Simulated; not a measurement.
# Simulated STM of O2 on honeycomb SiC, top site, part 3 of 3

What would an STM show on O2 on honeycomb SiC, top site at several biases?

Plane-wave DFT, PBE-D3(BJ), built-in PAW (the session's first sound run).

So far. Step 2 (Relaxation): The gap is 0.48 eV.

## 3. Band densities for the images (continued)

Level of this step: plane-wave DFT, PBE-D3(BJ), built-in PAW; Tersoff-Hamann images.

Spin polarisation of the vacuum states at 4 A against energy, zero at the Fermi level of the run, which the smearing sets inside the gap:

| energy (eV) | mean over the cell | over O (atom 19) |
| --- | --- | --- |
| -2.90 | 0.300 | 0.352 |
| -2.70 | 0.488 | 0.528 |
| -2.50 | 0.734 | 0.750 |
| -2.30 | 0.837 | 0.839 |
| -2.10 | 0.965 | 0.963 |
| -1.90 | 0.992 | 0.990 |
| -1.70 | 0.971 | 0.966 |
| -1.50 | 0.824 | 0.789 |
| -1.30 | 0.560 | 0.475 |
| -1.10 | 0.232 | 0.121 |
| -0.90 | 0.205 | 0.120 |
| -0.70 | -0.171 | -0.230 |
| -0.50 | -0.386 | -0.398 |
| -0.30 | -0.528 | -0.466 |
| -0.10 | -0.563 | -0.395 |
| 0.10 | - | - |
| 0.30 | -1 | -1 |
| 0.50 | - | - |
| 0.70 | - | - |
| 0.90 | - | - |
| 1.10 | - | - |
| 1.30 | - | - |
| 1.50 | - | - |
| 1.70 | - | - |
| 1.90 | - | - |
| 2.10 | - | - |
| 2.30 | -0.157 | -0.264 |
| 2.50 | -0.171 | -0.312 |
| 2.70 | -0.124 | -0.285 |
| 2.90 | 0.323 | 0.283 |

States from -1 to 0 eV. Planar mean of the window's density against height over the top atom:

| height over the top atom (Å) | planar mean of the window's density (e/Å³) |
| --- | --- |
| 1.50 | 5.3e-6 |
| 1.75 | 2.4e-6 |
| 2.00 | 1.1e-6 |
| 2.25 | 5.3e-7 |
| 2.50 | 2.5e-7 |
| 2.75 | 1.2e-7 |
| 3.00 | 5.8e-8 |
| 3.25 | 2.8e-8 |
| 3.50 | 1.4e-8 |
| 3.75 | 6.8e-9 |
| 4.00 | 3.4e-9 |
| 4.25 | 1.7e-9 |
| 4.50 | 8.5e-10 |
| 4.75 | 4.3e-10 |
| 5.00 | 2.2e-10 |
| 5.25 | 1.1e-10 |
| 5.50 | 5.7e-11 |
| 5.75 | 2.9e-11 |
| 6.00 | 1.5e-11 |
| 6.25 | 7.9e-12 |
| 6.50 | 4.1e-12 |
| 6.75 | 2.2e-12 |

Projected DOS per atom over height of the atomic layer and energy from the Fermi level. Layers: Si9C9 O O from below.

Values in states/eV, 22 rows by 3 columns, each cell a mean:
```
0.49 0.01 0.01
0.28 0.01 0.01
0.30 0.01 0.01
0.55 0.02 0.01
0.00 0.00 0.00
0.00 0.00 0.00
0.00 0.00 0.00
0.00 0.00 0.00
0.00 1.60 1.64
0.00 0.72 0.75
0.16 0.01 0.01
0.40 0.03 0.03
0.36 0.04 0.04
0.39 0.19 0.17
0.51 2.10 2.14
0.54 0.07 0.10
0.64 0.02 0.03
0.75 0.01 0.02
0.57 0.01 0.02
0.39 0.00 0.01
0.28 0.00 0.00
0.27 0.00 0.00
```
Columns: height of the atomic layer (Å) from 8.50 to 12.1 (not evenly spaced); rows upwards: energy from the Fermi level (eV) from -4.97 to 3.92.

Spin density in the ca plane at fractional y = 0.212, with atoms of Si and O within 0.2 Å of it.

Values in e/Å³, 13 rows by 16 columns, each cell a mean:
```
0.0 0.0 0.0 0.0 0.0 0.0 0.0 0.0 0.0 0.0 0.0 0.0 0.0 0.0 0.0 0.0
0.0 0.0 0.0 0.0 0.0 0.0 0.0 0.0 0.0 0.0 0.0 0.0 0.0 0.0 0.0 0.0
0.0 0.0 0.0 0.0 0.0 0.0 0.0 0.0 0.0 0.0 0.0 0.0 0.0 0.0 0.0 0.0
0.0 0.0 0.0 0.0 0.0 0.0 0.0 0.0 0.0 0.0 0.0 0.0 0.0 0.0 0.0 0.0
0.0 0.0 0.0 0.0 0.0 0.0 0.0 0.0 0.0 0.0 0.0 0.0 0.0 0.0 0.0 0.0
0.0 0.0 0.0 0.0 0.0 0.0 0.0 0.0 0.0 0.0 0.0 0.0 0.0 0.0 0.0 0.0
0.0 0.0 0.0 0.0 0.0 0.0 0.0 0.0 0.0 0.0 0.0 0.0 0.0 0.0 0.0 0.0
0.0 0.0 0.0 0.0 0.0 0.0 0.0 0.0 0.0 0.0 0.0 0.0 0.0 0.0 0.0 0.0
0.0 0.0 0.0 0.0 0.0 0.0 0.0 0.0 0.0 0.0 0.0 0.0 0.0 0.0 0.0 0.0
0.0 0.0 0.0 0.0 0.0 0.0 0.0 0.0 0.0 0.0 0.0 0.0 0.0 0.0 0.0 0.0
0.0 0.0 0.0 0.0 0.0 0.0 0.0 0.0 0.0 0.0 0.1 0.3 0.0 0.0 0.0 0.0
0.0 0.0 0.0 0.0 0.0 0.0 0.0 0.0 0.0 0.0 0.3 1.1 0.0 0.0 0.0 0.0
0.0 0.0 0.0 0.0 0.0 0.0 0.0 0.0 0.0 0.0 0.1 0.3 0.0 0.0 0.0 0.0
```
Columns run along c (16.0 Å, from fractional 0.02 to 0.82 of the cell), rows up along a (9.3 Å). Atoms in or near the plane, at fractional coordinates: Si at (0.42, 0.11), Si at (0.42, 0.44), Si at (0.42, 0.78), O at (0.57, 0.11).

Band density in the ca plane at fractional y = 0.212, with atoms of Si and O within 0.2 Å of it.

Values in units of 1e-2 Å⁻³, 13 rows by 16 columns, each cell a mean:
```
0.0 0.0 0.0 0.0 0.2 1.6 1.2 2.1 0.3 0.0 0.0 0.0 0.0 0.0 0.0 0.0
0.0 0.0 0.0 0.0 0.1 1.4 0.9 1.8 0.3 0.0 0.0 0.0 0.0 0.0 0.0 0.0
0.0 0.0 0.0 0.0 0.1 1.1 0.7 1.3 0.2 0.0 0.0 0.0 0.0 0.0 0.0 0.0
0.0 0.0 0.0 0.0 0.1 1.1 0.8 1.4 0.3 0.0 0.0 0.0 0.0 0.0 0.0 0.0
0.0 0.0 0.0 0.0 0.1 1.5 1.1 1.9 0.3 0.0 0.0 0.0 0.0 0.0 0.0 0.0
0.0 0.0 0.0 0.0 0.1 1.5 1.1 1.9 0.3 0.0 0.0 0.0 0.0 0.0 0.0 0.0
0.0 0.0 0.0 0.0 0.1 1.1 0.8 1.4 0.3 0.0 0.0 0.0 0.0 0.0 0.0 0.0
0.0 0.0 0.0 0.0 0.1 1.1 0.7 1.3 0.2 0.0 0.0 0.0 0.0 0.0 0.0 0.0
0.0 0.0 0.0 0.0 0.1 1.4 0.9 1.8 0.3 0.0 0.0 0.0 0.0 0.0 0.0 0.0
0.0 0.0 0.0 0.0 0.2 1.6 1.2 2.1 0.3 0.0 0.0 0.0 0.0 0.0 0.0 0.0
0.0 0.0 0.0 0.0 0.1 1.3 0.9 1.6 0.3 0.5 0.1 0.0 0.0 0.0 0.0 0.0
0.0 0.0 0.0 0.0 0.1 1.1 0.7 1.3 0.3 2.1 0.5 0.0 0.0 0.0 0.0 0.0
0.0 0.0 0.0 0.0 0.1 1.3 0.9 1.6 0.3 0.4 0.1 0.0 0.0 0.0 0.0 0.0
```
Columns run along c (16.0 Å, from fractional 0.10 to 0.90 of the cell), rows up along a (9.3 Å). Atoms in or near the plane, at fractional coordinates: Si at (0.42, 0.11), Si at (0.42, 0.44), Si at (0.42, 0.78), O at (0.57, 0.11).

Band density in the ca plane at fractional y = 0.212, with atoms of Si and O within 0.2 Å of it.

Ten steps, logarithmic in the rise over the least value, from '0' (0.000 Å⁻³) to '9' (0.068 Å⁻³), each cell a mean:
```
00000000000000012467883788642110000000000000
00000000000000012467884788642100000000000000
00000000000000012467883788642100000000000000
00000000000000012457873787642100000000000000
00000000000000012457874687642100000000000000
00000000000000012357874687642100000000000000
00000000000000012457874787642100000000000000
00000000000000012467883788642100000000000000
00000000000000012467884788643100000000000000
00000000000000012467884788643100000000000000
00000000000000012467883788643100000000000000
00000000000000012457873787642100000000000000
00000000000000012457874687642100000000000000
00000000000000012357874687642100000000000000
00000000000000012457874787642100000000000000
00000000000000012467873788642100000000000000
00000000000000012467883788642100000000000000
00000000000000012467884788642100000000000000
00000000000000012467883788642222100000000000
00000000000000012467873787643455410000000000
00000000000000012457874687644799730000000000
00000000000000012457874687644899830000000000
00000000000000012467874787643577520000000000
00000000000000012467873788642233200000000000
```
Columns run along c (16.0 Å, from fractional 0.02 to 0.82 of the cell), rows up along a (9.3 Å). Atoms in or near the plane, at fractional coordinates: Si at (0.42, 0.11), Si at (0.42, 0.44), Si at (0.42, 0.78), O at (0.57, 0.11).

Over the biases and setpoints the corrugation runs from 2.3 to 3.4 Å.

## 4. The same run with other settings

A run with a changed input: it repeats the earlier run that gave the images with kpoints.mp_grid.grid from [12, 12, 1] to [2, 2, 1]; its output block differs too.

File input.yaml:

```yaml
crystal:
  lattice:
    - [9.3, 0.0, 0.0]
    - [-4.65, 8.0540362552, 0.0]
    - [0.0, 0.0, 20.1]
  atoms:
    - { symbol: Si, position: [0.11111111, 0.22222222, 0.4228855721] }
    - { symbol: Si, position: [0.1112200114, 0.5555143934, 0.4228703311] }
    - { symbol: Si, position: [0.1111612478, 0.8888893707, 0.4229924426] }
    - { symbol: C, position: [0.2222676645, 0.1111163526, 0.4225632096] }
    - { symbol: C, position: [0.222195363, 0.444390726, 0.4222671566] }
    - { symbol: C, position: [0.2222330839, 0.7777647746, 0.4229525924] }
    - { symbol: Si, position: [0.444478878, 0.2222491618, 0.4229573808] }
    - { symbol: Si, position: [0.444294382, 0.5555143934, 0.4228703311] }
    - { symbol: Si, position: [0.4444428179, 0.8888856358, 0.4229677448] }
    - { symbol: C, position: [0.555565675, 0.11113135, 0.4229791968] }
    - { symbol: C, position: [0.5555449658, 0.4444734691, 0.4231975277] }
    - { symbol: C, position: [0.5555316906, 0.7777647746, 0.4229525924] }
    - { symbol: Si, position: [0.7777702838, 0.2222491618, 0.4229573808] }
    - { symbol: Si, position: [0.7777867131, 0.5555734261, 0.4233175461] }
    - { symbol: Si, position: [0.7777281229, 0.8888893707, 0.4229924426] }
    - { symbol: C, position: [0.8888486881, 0.1111163526, 0.4225632096] }
    - { symbol: C, position: [0.8889285033, 0.4444734691, 0.4231975277] }
    - { symbol: C, position: [0.8889197137, 0.7778394275, 0.4231726032] }
    - { symbol: O, position: [0.1749933564, 0.3499867127, 0.5995996503], spin: 1.0 }
    - { symbol: O, position: [0.105898346, 0.211796692, 0.5744696576] }
magnetization:
  spin_polarized: true
kpoints:
  mp_grid: { grid: [2, 2, 1] }
hamiltonian:
  xc: pbe
  dispersion: d3bj
scf:
  occupations: { method: fermi_dirac, width: 0.05 }
  convergence: { dr2_threshold: 1.0e-09 }
  n_extra_bands: 30
efield:
  axis: 3
  dipole_correction: true
  ramp_position: 0.97
  ramp_width: 0.06
output:
  band_densities: [{ e_range: [-1.5, 0] }, { e_range: [0, 1.5] }]
  write_potential: true
  write_density: true
  volumetric_format: npy
```

Run with:

```console
$ dft run input.yaml --threads 4 --pin off --max-ram 6144MiB --backend cpu --events-out ev --progress --plain --runs-dir out
```

Numbers of over 12 decimals in the logs are rounded to 6 here.

The log of the run:

```text
[...]
Crystal: 20 atoms, lattice volume = 1505.541 Å³
Basis set: ecut = 420 eV, 29371 PW (Γ)
Bands: 72, of which v1, the nominal top of the filled ones, is band 42 counted from 1 (41 counted from 0)
Symmetry: 2 space group operations
k-points: 3 of 4
[...]
Starting moments: Σ|m| = 1 μB on 1 of 20 sites
[...]
SCF iter   1: F=—  HF=-9131.830113 eV  |F-HF|=—  |Δ(HF+E_count)|=         —  Δρ=3.36e-2 (↑3.36e-2 ↓3.21e-2)  dr2=8.45e1  dr2_m=1.20e0  M=1.998 μB ∫|m|=2.008 μB  β_m=1.00  ethr=3.10e-3  p=-0.000 e·Å  D=-2.21e-9 V/Å  ΔV_dip=0.00 eV  dr2_dipole=2.77e-3  V_vac-E_F(+/−)=6.68/6.68 eV  ⟨swp⟩=8.0  Hψ=2326  notcnv=0  defer=52
[...]
SCF iter  23: F=-9107.590612 eV  HF=-9107.590612 eV  |F-HF|=1.04e-10  |Δ(HF+E_count)|=   4.80e-9  Δρ=1.09e-8 (↑8.34e-9 ↓1.09e-8)  dr2=1.75e-12  dr2_m=4.32e-13  M=1.993 μB ∫|m|=2.053 μB  ethr=1.00e-12  p=-0.042 e·Å  D=-4.99e-3 V/Å  ΔV_dip=0.10 eV  dr2_dipole=1.05e-14  V_vac-E_F(+/−)=4.89/4.79 eV  ⟨swp⟩=3.0  Hψ=870  notcnv=0
SCF 1 converged in 23 iterations: F = -9107.590612 eV  dr2 = 1.75e-12
[...]
SCF converged after 23 iterations
Magnetization: 1.9929 μB (42.9965 up, 41.0035 down)
Absolute magnetization: 2.0541 μB (∫|ρ↑−ρ↓|, with the PAW one-centre terms)
[...]
Per-site moments (μB) at R_I (Å): [(-0.000631403, 0.738126), (-6.86935537180411e-5, 0.737894), (8.265628692098272e-6, 0.738201), (0.00852226, 0.738257), (-0.000121497, 0.737894), (0.000680214, 0.738201), (9.867811730078113e-6, 0.738228), (-6.869355371806448e-5, 0.737894), (5.4781893366604925e-5, 0.738245), (0.000972194, 0.738228), (0.00185975, 0.738296), (0.000680214, 0.738201), (9.867811730078311e-6, 0.738228), (-1.2276563279207803e-5, 0.738352), (8.265628692106058e-6, 0.738201), (0.00852226, 0.738257), (0.00185975, 0.738296), (0.00250555, 0.738352), (0.548898, 0.504176), (0.541300, 0.504176)]
Free energy (F): -9107.590612 eV
[...]
Internal energy: -9107.586272 eV  (E = F + TS)
E sigma→0 (E₀):  -9107.588442 eV
Entropy (-TS):   -0.004339 eV (-0.217 meV/atom)
Fermi energy:    -2.901658 eV
Dipole field:    D = -0.004991 V/Å  (p = -0.041526 e·Å, saw-weighted, corrected)
Work function:   Φ+ = 4.8938 eV   Φ− = 4.7935 eV
[...]
--- Band table (eV; the first three rows and the last of 6) ---
  k-point 0 ↑: bands = [... 38 lower, -4.7023, -4.4856, -4.4856, -3.1497, -3.1477, -0.5962, -0.5665, -0.0323, ... 26 higher]
  k-point 1 ↑: bands = [... 38 lower, -3.9957, -3.9913, -3.9858, -3.9620, -3.8267, -0.5972, 0.0052, 0.0067, ... 26 higher]
  k-point 2 ↑: bands = [... 38 lower, -3.9961, -3.9917, -3.9907, -3.9546, -3.8368, -0.5959, 0.0039, 0.0061, ... 26 higher]
  k-point 2 ↓: bands = [... 38 lower, -3.9899, -3.9824, -3.8387, -2.6427, -2.5727, -0.5874, 0.0084, 0.0098, ... 26 higher]
--- Band densities, each state counted as filled ---
  window                                       electrons  max residual (eV)  cut levels
  e_range: [-1.5, 0]                 4.250000 + 4.250000             2.6e-6           0
  e_range: [0, 1.5]                  0.000000 + 2.000000             3.0e-4           0
```

It took 22 s on 4 threads of Arm Neoverse V2, shared host; peak memory 2.7 GiB.

| quantity | this run | earlier run | difference |
| --- | --- | --- | --- |
| dipole along the normal (e·Å) | -0.04153 | -0.03717 | -0.0044 |
| total moment (μB) | 1.993 | 1.997 | -0.0037 |
| decay constant at -1.5 V (Å⁻¹) | 1.419 | 1.421 | -0.0026 |
| decay constant at +1.5 V (Å⁻¹) | 1.297 | 1.298 | -8.8e-4 |

What moves beyond 0.01 in its unit (for the dipole 0.5 % and 5e-5 e·Å): dipole along the normal (-0.00435 e·Å).

The change shows in the results, which are not taken further.

## 5. Varying the input

An input spoilt on purpose, to show how the run answers: it repeats the earlier run that gave the images with efield.ramp_position from 0.97 to 0.402, and scf.max_iter set to 75; its output block differs too.

input.yaml: that of step 4 with these lines changed.

```diff
@@ -29,3 +29,3 @@
 kpoints:
-  mp_grid: { grid: [2, 2, 1] }
+  mp_grid: { grid: [12, 12, 1] }
 hamiltonian:
@@ -37,2 +37,3 @@
   n_extra_bands: 30
+  max_iter: 75
 efield:
@@ -40,3 +41,3 @@
   dipole_correction: true
-  ramp_position: 0.97
+  ramp_position: 0.402
   ramp_width: 0.06
```

The log of the run:

```text
scf.n_extra_bands = 30 over 42 filled bands (N_el = 84.0): the run solves 72 bands
Engine: dft, aarch64-unknown-linux-gnu
Pseudopotentials: kind: paw
Pseudopotential: Si, paw, valence charge 4, recommended cutoff 420 eV (normal), Si.paw
Pseudopotential: C, paw, valence charge 4, recommended cutoff 420 eV (normal), C.paw
Pseudopotential: O, paw, valence charge 6, recommended cutoff 420 eV (normal), O.paw
Functional definition: PBE
  parameter kappa = 0.804
  parameter beta = 0.066725
  exchange = pbe_x(kappa = kappa, mu = beta*pi^2/3)
  correlation = pbe_c(beta = beta)
Crystal: 20 atoms, lattice volume = 1505.541 Å³
Basis set: ecut = 420 eV, 29371 PW (Γ)
Bands: 72, of which v1, the nominal top of the filled ones, is band 42 counted from 1 (41 counted from 0)
Symmetry: 2 space group operations
k-points: 43 of 144 (time reversal used)
Non-local potential: Si, projectors of the file, l = 0: 2, l = 1: 2, l = 2: 2
Non-local potential: C, projectors of the file, l = 0: 2, l = 1: 2, l = 2: 1
Non-local potential: O, projectors of the file, l = 0: 2, l = 1: 2, l = 2: 1
PAW form: soft (Blöchl's): semilocal exchange-correlation on the pseudo side does not see the compensation charge
PAW one-centre angular grid: Si, 110 points (default); XC on 64 Gauss nodes
PAW one-centre angular grid: C, 110 points (default); XC on 64 Gauss nodes
PAW one-centre angular grid: O, 110 points (default); XC on 64 Gauss nodes
Starting moments: Σ|m| = 1 μB on 1 of 20 sites
Initial wavefunctions: pseudopotential atomic-orbital guess
Functional: x = pbe(κ = 0.804, μ = 0.219515), c = pbe(β = 0.066725)
Error: efield: ion 0 (Si) at fractional coordinate 0.4229 along the field axis lies inside the sawtooth ramp with 2 of the planes that the density is read on at each end, [0.3872, 0.4768] — the ramp must sit in vacuum (an ion there feels the fictitious reversed slope); set or move the ramp (efield.ramp_position / ramp_width) or move the geometry
```

Wall time 0.78 s (4 threads); peak memory 3.4 GiB.

The program refused the input before any cycle.

The program's message: “Error: efield: ion 0 (Si) at fractional coordinate 0.4229 along the field axis lies inside the sawtooth ramp with 2 of the planes that the density is read on at each end, [0.3872, 0.4768] — the ramp m …”

The fault put into the input: the ramp among the atoms.

## 6. What came out

- filled states, sample bias -1 V, setpoint the mean density at 5 Å: corrugation 2.4 Å, highest over O
- filled states, sample bias -1.5 V, setpoint the mean density at 5 Å: corrugation 2.3 Å, highest over O
- filled states, sample bias -2.5 V, setpoint the mean density at 5 Å: corrugation 2.7 Å, highest over O
- empty states, sample bias +2.5 V, setpoint the mean density at 5 Å: corrugation 3.4 Å, highest over O

What this shows: The bright spots lie over O in the filled states and over O in the empty states, with corrugations from 2.3 to 3.4 Å. Between 3 and 5 Å the density falls as exp(−2κz) with κ from 1.27 to 1.51 Å⁻¹, so the current drops by a factor of 13 to 21 per ångström. A spin-polarised tip changes the corrugation; over all biases run the largest change is from 3.4 to 3.2 Å. Biases count from the Fermi level of the run, which lies in the gap, so windows that don't reach a band edge give no image. The Tersoff-Hamann model takes an s-wave tip and leaves out forces between tip and sample. The in-plane cell was held at the value typed in, not relaxed. The magnetic order is the one reached from the typed start; other orders were not compared.

[Logs are printed without paths, hosts, clocks, repeated set-up lines and the standing remarks that a program may print on its own settings, such as how far it seeks lower states.]

[Hosts, paths, dates, database ids (printed as entryN), source tags and the programs' standing remarks are cut or masked in the printed files.]
